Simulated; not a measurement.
# The black phosphorene monolayer under a gate

How does the black phosphorene monolayer take up charge from its gate?

Main program and level: unnamed code; plane-wave DFT, PBE-D3(BJ), built-in PAW.

### Step 1. The structure

The cell holds 4 atoms: 4 P. Cell: a = 4.620 Å, b = 3.300 Å, c = 35.440 Å, α = 90.0°, β = 90.0°, γ = 90.0°. Vacuum lies along c.

### Step 2. Relaxation

The starting cell is a guess, so the in-plane lattice and the atoms are relaxed first, with the slab cut off from its images along the normal.

The input, input.yaml:

```yaml
crystal:
  lattice:
    - [4.62, 0.0, 0.0]
    - [0.0, 3.3, 0.0]
    - [0.0, 0.0, 35.4400000008]
  atoms:
    - { symbol: P, position: [0.09, 0.0, 0.4683972912] }
    - { symbol: P, position: [0.41, 0.5, 0.4712189616] }
    - { symbol: P, position: [0.91, 0.0, 0.5316027088] }
    - { symbol: P, position: [0.59, 0.5, 0.5287810384] }
  periodic: [true, true, false]
kpoints:
  mp_grid: { grid: [8, 10, 1] }
hamiltonian:
  xc: pbe
  dispersion: d3bj
scf:
  occupations: { method: fermi_dirac, width: 0.05 }
  convergence: { dr2_threshold: 1.0e-09 }
relax:
  f_tol: 0.004
  max_steps: 90
  cell: {}
output:
  write_potential: true
  write_density: true
  volumetric_format: npy
```

The run is started by

```sh
> dft run input.yaml --threads 4 --pin off --max-ram 6144MiB --backend cpu --events-out ev --progress --plain --runs-dir out
```

Numbers of over 12 decimals in the logs are rounded to 6 here.

The program printed:

```text
Warning: relax.cell: scf.convergence.dr2_threshold = 1e-9 eV is looser than the 2.66991328131e-10 eV advised for a relaxation that steers and ends on the stress (1e-10 eV for each atom of the cell: 4, times the square of relax.cell.stress_2d_tol = 0.05 N/m over 12.2 Å (the atoms' height at the walk's start and 5 Å past either face), 4.085e-2 GPa, over a crystal's default 0.05). What an SCF threshold leaves in a stress goes as its square root, and in the free energy as the threshold itself, and one threshold admits the most on a small cell: [figures from the program's tests cut] Set scf.convergence.dr2_threshold to 2.66991328131e-10 eV or tighter. [rest of the remark cut]
Engine: dft, aarch64-unknown-linux-gnu
Pseudopotentials: kind: paw
Pseudopotential: P, paw, valence charge 5, recommended cutoff 420 eV (normal), P.paw
Functional definition: PBE
  parameter kappa = 0.804
  parameter beta = 0.066725
  exchange = pbe_x(kappa = kappa, mu = beta*pi^2/3)
  correlation = pbe_c(beta = beta)
Crystal: 4 atoms, lattice volume = 540.318 Å³
Basis set: ecut = 420 eV, 10667 PW (Γ), exchange–correlation on 64×48×480 points (8 copies of the dense FFT grid, shifted against one another)
Bands: 14, of which v1, the nominal top of the filled ones, is band 10 counted from 1 (9 counted from 0)
Symmetry: 4 space group operations
Space group: P2/m (ITA 10), of the structure as read, at distance tolerance 8.1e-5 Å
k-points: 30 of 80
Non-local potential: P, projectors of the file, l = 0: 2, l = 1: 2, l = 2: 2
PAW form: soft (Blöchl's): semilocal exchange-correlation on the pseudo side does not see the compensation charge
PAW one-centre angular grid: P, 110 points (default); XC on 64 Gauss nodes
Initial density: superposition of atomic densities (neutral atoms: chi_scale 0, normalization atom), corrected by the library's trained network
Initial wavefunctions: pseudopotential atomic-orbital guess
Functional: x = pbe(κ = 0.804, μ = 0.219515), c = pbe(β = 0.066725)
SCF iter   1: F=—  HF=-3023.497180 eV  |F-HF|=—  |Δ(HF+E_count)|=         —  Δρ=1.02e-3  dr2=8.61e-3  ethr=1.77e-3  ⟨swp⟩=13.5  Hψ=4395  notcnv=0
preconditioner: auto → Resta (q_TF=auto, 1.575 Å⁻¹)  ε∞=1.7  [insulator: Δε(μ)=0.638 eV  Ē_g=8.706 eV  σ=0.050 eV  W_gap=1.00  n_scr=34 (ndim 8)  ℏωp=7.1 eV  f_vac=0.806  D(μ)=0.00/eV (n_scr^D=0)  ε∞_Penn≈1.7  vacuum switching on, ρ_ref=5.5e-3 e/Å³]
SCF iter   2: F=—  HF=-3023.495611 eV  |F-HF|=—  |Δ(HF+E_count)|=   1.57e-3  Δρ=4.38e-4  dr2=8.11e-4  ethr=4.31e-5  ⟨swp⟩=3.4  Hψ=1279  notcnv=0
SCF iter   3: F=—  HF=-3023.495683 eV  |F-HF|=—  |Δ(HF+E_count)|=   7.21e-5  Δρ=1.98e-4  dr2=1.51e-4  ethr=4.06e-6  ⟨swp⟩=2.9  Hψ=802  notcnv=0
SCF iter   4: F=—  HF=-3023.495769 eV  |F-HF|=—  |Δ(HF+E_count)|=   8.57e-5  Δρ=3.75e-5  dr2=7.63e-6  ethr=7.53e-7  ⟨swp⟩=2.8  Hψ=878  notcnv=0
SCF iter   5: F=—  HF=-3023.495764 eV  |F-HF|=—  |Δ(HF+E_count)|=   4.95e-6  Δρ=8.04e-6  dr2=2.63e-7  ethr=3.82e-8  ⟨swp⟩=2.9  Hψ=862  notcnv=0
SCF iter   6: F=—  HF=-3023.495792 eV  |F-HF|=—  |Δ(HF+E_count)|=   2.79e-5  Δρ=3.05e-6  dr2=1.29e-7  ethr=1.31e-9  ⟨swp⟩=2.9  Hψ=855  notcnv=0
SCF iter   7: F=—  HF=-3023.495792 eV  |F-HF|=—  |Δ(HF+E_count)|=   2.30e-8  Δρ=5.88e-7  dr2=2.34e-9  ethr=6.47e-10  ⟨swp⟩=2.9  Hψ=795  notcnv=0
SCF iter   8: F=-3023.495792 eV  HF=-3023.495792 eV  |F-HF|=1.02e-9  |Δ(HF+E_count)|=   5.72e-9  Δρ=1.44e-7  dr2=7.67e-11  ethr=5.00e-12  ⟨swp⟩=11.8  Hψ=3533  notcnv=0
SCF 1 converged in 8 iterations: F = -3023.495792 eV  dr2 = 7.67e-11
  greatest PAW one-centre occupation: 0.815 electrons in one spin orbital (limit 2), on the P atom at site 2 (counted from 0), in its partial waves of l = 0
relax step   1: F+E_penalty+E_count = -3023.49579152 eV  Δ(F+E_penalty+E_count) = +0.000e0 eV  max|allowed force component| = 1.090e0 eV/Å  Δτ_max = 0.0000 Å  P = -0.959 N/m  Ω = 540.318 Å³  fix = [c, alpha, beta]  reactions: c +0.000 N/m; beta +0.000 N/m/rad  (8 SCF iters, accepted)
Crystal: 4 atoms, lattice volume = 532.148 Å³
Basis set: ecut = 420 eV, 10515 PW (Γ), exchange–correlation on 64×48×480 points (8 copies of the dense FFT grid, shifted against one another)
Initial density: handed on by an earlier stage of this run
Initial wavefunctions: those handed on with the density
iter 1 solved again at ethr=3.81e-4 eV; its pass at ethr=3.10e-3 eV (dr2=7.63e-2 eV) is discarded
SCF iter   1: F=—  HF=-3023.557829 eV  |F-HF|=—  |Δ(HF+E_count)|=         —  Δρ=3.56e-3  dr2=7.72e-2  ethr=3.81e-4  ⟨swp⟩=2.2  Hψ=5008  notcnv=0
preconditioner: auto → Resta (q_TF=auto, 1.579 Å⁻¹)  ε∞=1.7  [insulator: Δε(μ)=0.748 eV  Ē_g=8.786 eV  σ=0.050 eV  W_gap=1.00  n_scr=34 (ndim 8)  ℏωp=7.2 eV  f_vac=0.803  D(μ)=0.00/eV (n_scr^D=0)  ε∞_Penn≈1.7  vacuum switching on, ρ_ref=5.6e-3 e/Å³]
SCF iter   2: F=—  HF=-3023.534780 eV  |F-HF|=—  |Δ(HF+E_count)|=   2.30e-2  Δρ=1.64e-3  dr2=1.14e-2  ethr=3.81e-4  ⟨swp⟩=3.0  Hψ=860  notcnv=0
SCF iter   3: F=—  HF=-3023.533222 eV  |F-HF|=—  |Δ(HF+E_count)|=   1.56e-3  Δρ=5.27e-4  dr2=2.23e-3  ethr=5.69e-5  ⟨swp⟩=2.9  Hψ=864  notcnv=0
SCF iter   4: F=—  HF=-3023.532833 eV  |F-HF|=—  |Δ(HF+E_count)|=   3.89e-4  Δρ=1.85e-4  dr2=1.20e-4  ethr=1.11e-5  ⟨swp⟩=3.0  Hψ=790  notcnv=0
SCF iter   5: F=—  HF=-3023.532857 eV  |F-HF|=—  |Δ(HF+E_count)|=   2.35e-5  Δρ=2.49e-5  dr2=2.82e-6  ethr=6.00e-7  ⟨swp⟩=2.7  Hψ=811  notcnv=0
SCF iter   6: F=—  HF=-3023.532869 eV  |F-HF|=—  |Δ(HF+E_count)|=   1.24e-5  Δρ=5.72e-6  dr2=4.71e-7  ethr=1.41e-8  ⟨swp⟩=3.4  Hψ=943  notcnv=0
SCF iter   7: F=—  HF=-3023.532898 eV  |F-HF|=—  |Δ(HF+E_count)|=   2.84e-5  Δρ=1.66e-6  dr2=1.61e-8  ethr=2.36e-9  ⟨swp⟩=2.3  Hψ=681  notcnv=0
SCF iter   8: F=-3023.532898 eV  HF=-3023.532898 eV  |F-HF|=8.52e-10  |Δ(HF+E_count)|=   8.34e-9  Δρ=3.15e-7  dr2=5.40e-10  ethr=5.00e-12  ⟨swp⟩=10.2  Hψ=4117  notcnv=0
SCF 2 converged in 8 iterations: F = -3023.532898 eV  dr2 = 5.40e-10
  greatest PAW one-centre occupation: 0.813 electrons in one spin orbital (limit 2), on the P atom at site 3 (counted from 0), in its partial waves of l = 0
relax step   2: F+E_penalty+E_count = -3023.53289780 eV  Δ(F+E_penalty+E_count) = -3.711e-2 eV  max|allowed force component| = 4.848e-1 eV/Å  Δτ_max = 0.1071 Å  P = -0.417 N/m  Ω = 532.148 Å³  energy of the carried Pulay correction = +1.530e-4 eV  fix = [c, alpha, beta]  reactions: c +0.000 N/m; beta +0.000 N/m/rad  (8 SCF iters, accepted)
Crystal: 4 atoms, lattice volume = 528.741 Å³
Basis set: ecut = 420 eV, 10439 PW (Γ), exchange–correlation on 64×48×480 points (8 copies of the dense FFT grid, shifted against one another)
[...]
SCF iter   7: F=—  HF=-3023.612889 eV  |F-HF|=—  |Δ(HF+E_count)|=   1.47e-8  Δρ=1.31e-6  dr2=7.18e-9  ethr=1.35e-9  ⟨swp⟩=2.8  Hψ=801  notcnv=0
SCF iter   8: F=-3023.612889 eV  HF=-3023.612889 eV  |F-HF|=3.96e-10  |Δ(HF+E_count)|=   7.32e-9  Δρ=2.39e-7  dr2=4.31e-10  ethr=5.00e-12  ⟨swp⟩=12.5  Hψ=3743  notcnv=0
SCF 3 converged in 8 iterations: F = -3023.612889 eV  dr2 = 4.31e-10
  greatest PAW one-centre occupation: 0.810 electrons in one spin orbital (limit 2), on the P atom at site 2 (counted from 0), in its partial waves of l = 0
relax step   3: F+E_penalty+E_count = -3023.61288939 eV  Δ(F+E_penalty+E_count) = -7.999e-2 eV  max|allowed force component| = 1.298e-1 eV/Å  Δτ_max = 0.0697 Å  P = -0.069 N/m  Ω = 528.741 Å³  energy of the carried Pulay correction = +2.175e-4 eV  fix = [c, alpha, beta]  reactions: c -0.000 N/m; beta +0.000 N/m/rad  (8 SCF iters, accepted)
[...]
relax step   4: F+E_penalty+E_count = -3023.61974499 eV  Δ(F+E_penalty+E_count) = -6.856e-3 eV  max|allowed force component| = 9.756e-2 eV/Å  Δτ_max = 0.0189 Å  P = +0.040 N/m  Ω = 522.276 Å³  energy of the carried Pulay correction = +3.411e-4 eV  fix = [c, alpha, beta]  reactions: c -0.000 N/m; beta +0.000 N/m/rad  (7 SCF iters, accepted)
[...]
relax step   5: F+E_penalty+E_count = -3023.60278229 eV  Δ(F+E_penalty+E_count) = +1.696e-2 eV  max|allowed force component| = 3.206e-1 eV/Å  Δτ_max = 0.0471 Å  P = -0.103 N/m  Ω = 520.608 Å³  energy of the carried Pulay correction = +3.732e-4 eV  fix = [c, alpha, beta]  (8 SCF iters, rejected (line search))
[...]
relax step   6: F+E_penalty+E_count = -3023.62246484 eV  Δ(F+E_penalty+E_count) = -2.720e-3 eV  max|allowed force component| = 3.556e-2 eV/Å  Δτ_max = 0.0147 Å  P = +0.013 N/m  Ω = 520.048 Å³  energy of the carried Pulay correction = +3.840e-4 eV  fix = [c, alpha, beta]  reactions: c +0.000 N/m; beta +0.000 N/m/rad  (8 SCF iters, accepted)
[...]
relax step   7: F+E_penalty+E_count = -3023.62281820 eV  Δ(F+E_penalty+E_count) = -3.534e-4 eV  max|allowed force component| = 1.175e-2 eV/Å  Δτ_max = 0.0042 Å  P = -0.008 N/m  Ω = 518.902 Å³  energy of the carried Pulay correction = +4.062e-4 eV  fix = [c, alpha, beta]  reactions: c +0.000 N/m; beta +0.000 N/m/rad  (7 SCF iters, accepted)
[...]
relax step   8: F+E_penalty+E_count = -3023.62283877 eV  Δ(F+E_penalty+E_count) = -2.057e-5 eV  max|allowed force component| = 1.031e-3 eV/Å  Δτ_max = 0.0008 Å  P = -0.001 N/m  Ω = 518.793 Å³  energy of the carried Pulay correction = +4.083e-4 eV  fix = [c, alpha, beta]  reactions: c +0.000 N/m; beta +0.000 N/m/rad  (5 SCF iters, accepted)
Basis set: ecut = 420 eV, 10235 PW (Γ), exchange–correlation on 60×48×480 points (8 copies of the dense FFT grid, shifted against one another)
Initial wavefunctions: pseudopotential atomic-orbital guess (no wavefunctions were taken with the density)
iter 1 solved again at ethr=8.32e-7 eV; its pass at ethr=3.10e-3 eV (dr2=1.66e-4 eV) is discarded
SCF iter   1: F=—  HF=-3023.622568 eV  |F-HF|=—  |Δ(HF+E_count)|=         —  Δρ=1.02e-5  dr2=5.30e-8  ethr=8.32e-7  ⟨swp⟩=5.2  Hψ=6301  notcnv=0
eigensolver tolerance schedule: the retry pair's looser diagonalisation over-reported the residual by 3141.21 of it (diagonalisation noise at 5.39 of the residual, at the tolerance the schedule requests for it); recorded, not acted on — ethr = c·dr2/N_el stays at c = 1.0e-1
preconditioner: auto → Resta (q_TF=auto, 1.586 Å⁻¹)  ε∞=1.7  [insulator: Δε(μ)=0.732 eV  Ē_g=8.853 eV  σ=0.050 eV  W_gap=1.00  n_scr=34 (ndim 8)  ℏωp=7.3 eV  f_vac=0.804  D(μ)=0.00/eV (n_scr^D=0)  ε∞_Penn≈1.7  vacuum switching on, ρ_ref=5.7e-3 e/Å³]
SCF iter   2: F=—  HF=-3023.622590 eV  |F-HF|=—  |Δ(HF+E_count)|=   2.21e-5  Δρ=5.26e-6  dr2=1.64e-8  ethr=2.65e-10  ⟨swp⟩=4.8  Hψ=1436  notcnv=0
SCF iter   3: F=—  HF=-3023.622591 eV  |F-HF|=—  |Δ(HF+E_count)|=   1.36e-7  Δρ=1.48e-6  dr2=4.60e-9  ethr=8.22e-11  ⟨swp⟩=2.2  Hψ=740  notcnv=0
SCF iter   4: F=-3023.622591 eV  HF=-3023.622591 eV  |F-HF|=4.61e-10  |Δ(HF+E_count)|=   1.02e-8  Δρ=1.66e-7  dr2=2.02e-10  ethr=5.00e-12  ⟨swp⟩=12.0  Hψ=4236  notcnv=0
SCF 9 converged in 4 iterations: F = -3023.622591 eV  dr2 = 2.02e-10
relax step   9: F+E_penalty+E_count = -3023.62259054 eV  Δ(F+E_penalty+E_count) = +2.482e-4 eV  max|allowed force component| = 1.071e-3 eV/Å  Δτ_max = 0.0000 Å  P = -0.006 N/m  Ω = 518.793 Å³  fix = [c, alpha, beta]  reactions: c +0.000 N/m; beta +0.000 N/m/rad  stress off target by 9.13e-3 N/m on what of the cell is left free  SCF on the basis re-selected at this cell (its energy is not comparable with the rows above)  (4 SCF iters)
basis re-selected at this cell: Δ(F+E_penalty+E_count) = +2.482e-4 eV, ΔP = -0.004 N/m vs the last step (what re-selecting the basis moved, of the pressure what is left beyond the Pulay correction that the steps carried, after the strain that the cell walked since its last selection, with what the two solves' SCF thresholds leave and, on support functions, any second-order correction that the steps lacked; it is no measure of the basis error at this ecutwfc). The dense FFT grid was sized anew with the basis: this SCF ran on 30×24×240 points, the steps before it on 32×24×240, so part of this shift can come from that change (see relax.cell in the input reference). [rest of the remark cut]
SCF converged after 4 iterations
Free energy (F): -3023.622591 eV
Harris-Foulkes:  -3023.622591 eV  (|F-HF|=4.61e-10)
Internal energy: -3023.622567 eV  (E = F + TS)
E sigma→0 (E₀):  -3023.622579 eV
Entropy (-TS):   -0.000024 eV (-0.006 meV/atom)
Fermi energy:    -4.540379 eV
--- Per-component energies (eV) ---
  E_band       = -222.660227
  E_kinetic    = 280.069836
  E_local      = -18732.109562  (includes V_loc(G=0)·N_el)
  E_nonlocal   = 135.742816
  E_hartree    = 9182.645009
  E_xc         = -244.870899
  E_vxc        = -241.516465  (∫ρ·V_xc dr)
  E_paw        = -2277.348468  (= ΣΔE_a)
  E_vpaw       = -30.137468  (= ΣTr[D̂ρ^β])
  E_aug_tail   = 0.000013  (compensation charges beyond the density's cutoff)
  E_ewald      = 8633.237448
  E_disp       = -0.988759  (pairwise vdW)
  E_smearing   = -0.000024  (= −TS)
  E_closure    = -0.000000  (closes the sum)
  Σ components = -3023.622591   (vs F -3023.622591, Δ=0.00e0)
--- Forces (eV/Å), atoms counted from 1 ---
  atom   1  P      0.00021958     0.00000000    -0.00107087
  atom   2  P     -0.00031250     0.00000000    -0.00076397
  atom   3  P     -0.00021958     0.00000000     0.00107087
  atom   4  P      0.00031250     0.00000000     0.00076397
  max |Σ_I F_I| component: 1.08e-19 eV/Å
--- 2D stress c σ (N/m, compression-positive) ---
       -0.009127       0.000000      -0.000000
        0.000000      -0.002003       0.000000
       -0.000000       0.000000      -0.000000
  P = ½ c Tr σ = -0.0056 N/m
--- Band table (eV; the first three rows and the last of 30) ---
  k-point 0: bands = [... 6 lower, -8.3934, -6.7941, -6.6999, -4.9220, -4.1898, -3.3690, -2.2194, -1.4794]
  k-point 1: bands = [... 6 lower, -9.0105, -7.3104, -6.7350, -4.9462, -4.0748, -2.4152, -2.1297, -1.3378]
  k-point 2: bands = [... 6 lower, -9.1992, -7.8878, -6.6222, -5.1734, -3.7346, -3.2437, -0.9927, -0.6993]
  k-point 29: bands = [... 6 lower, -9.7794, -9.7794, -6.2225, -6.2224, -2.5265, -2.5264, -0.6848, -0.6847]
  the weakly bound empty levels are not read free of the cell's end (no_gap_told)
--- Relaxed structure (8 steps of the walk, 7 accepted, 1 SCFs on fresh bases) ---
  F+E_penalty+E_count = -3023.62259054 eV   max|allowed force component| = 1.071e-3 eV/Å   (the final SCF, on the basis selected at the relaxed cell)
  cell:  # Å, volume = 518.7929 Å³
    - [4.442216, 0.0, 0]
    - [0.0, 3.295343, 0.0]
    - [0, 0.0, 35.4400000008]
  atoms:
    - { symbol: P, position: [0.082597, 0.0, 0.470052] }
    - { symbol: P, position: [0.417406, 0.500000, 0.470051] }
    - { symbol: P, position: [0.917403, 0.0, 0.529948] }
    - { symbol: P, position: [0.582594, 0.500000, 0.529949] }
```

Run time: 35 s. Hardware: 4 threads of Arm Neoverse V1, shared host; peak memory 0.83 GiB; 2.3 min of CPU time.

Relaxation path:

| step | energy less that of the first step (eV) | largest force component (eV/Å) | volume (Å³) |
| --- | --- | --- | --- |
| 1 | 0.0000 | 1.0899 | 540.32 |
| 2 | -0.0371 | 0.4848 | 532.15 |
| 3 | -0.1171 | 0.1298 | 528.74 |
| 4 | -0.1240 | 0.0976 | 522.28 |
| 5 | -0.1070 | 0.3206 | 520.61 |
| 6 | -0.1267 | 0.0356 | 520.05 |
| 7 | -0.1270 | 0.0118 | 518.90 |
| 8 | -0.1270 | 0.0010 | 518.79 |
| 9* | -0.1268 | 0.0011 | 518.79 |

Relaxation steps marked * repeat the geometry before them on a plane-wave basis chosen anew for their cell, so energy and pressure can jump there. Relaxation step 5 was tried and not accepted.

The run keeps the 4 symmetry operations that it works with, so distortions that break them were not tested.

| cell as run | before | after | change |
| --- | --- | --- | --- |
| a (Å) | 4.620 | 4.442 | -3.8 % |
| b (Å) | 3.300 | 3.295 | -0.1 % |

The atoms that moved most (Å, along periodic axes as changes of fractional coordinates times the final cell, across vacuum about the mean position):

| atom | dx | dy | dz | length |
| --- | --- | --- | --- | --- |
| P1 | -0.033 | 0.000 | 0.059 | 0.067 |
| P3 | 0.033 | 0.000 | -0.059 | 0.067 |
| P2 | 0.033 | 0.000 | -0.041 | 0.053 |
| P4 | -0.033 | 0.000 | 0.041 | 0.053 |

Final coordinates:

```xyz
4
Lattice="4.4422 0.0000 0.0000 0.0000 3.2953 0.0000 0.0000 0.0000 35.4400" Properties=species:S:1:pos:R:3
P     0.3669    0.0000   16.6586
P     1.8542    1.6477   16.6586
P     4.0753    0.0000   18.7814
P     2.5880    1.6477   18.7814
```

The lattice constant a goes from 4.620 to 4.442 Å.

[end of part 1 of 3]

[Logs are printed without paths, hosts, clocks, repeated set-up lines and the standing remarks that a program may print on its own settings, such as how far it seeks lower states.]

[Hosts, paths, dates, database ids (printed as entryN), source tags and the programs' standing remarks are cut or masked in the printed files.]

[Maps of the electrostatic potential energy from the program leave out the sawtooth potential of an applied field or a dipole correction, so their vacuum need not be flat; planar profiles and work functions include it.]
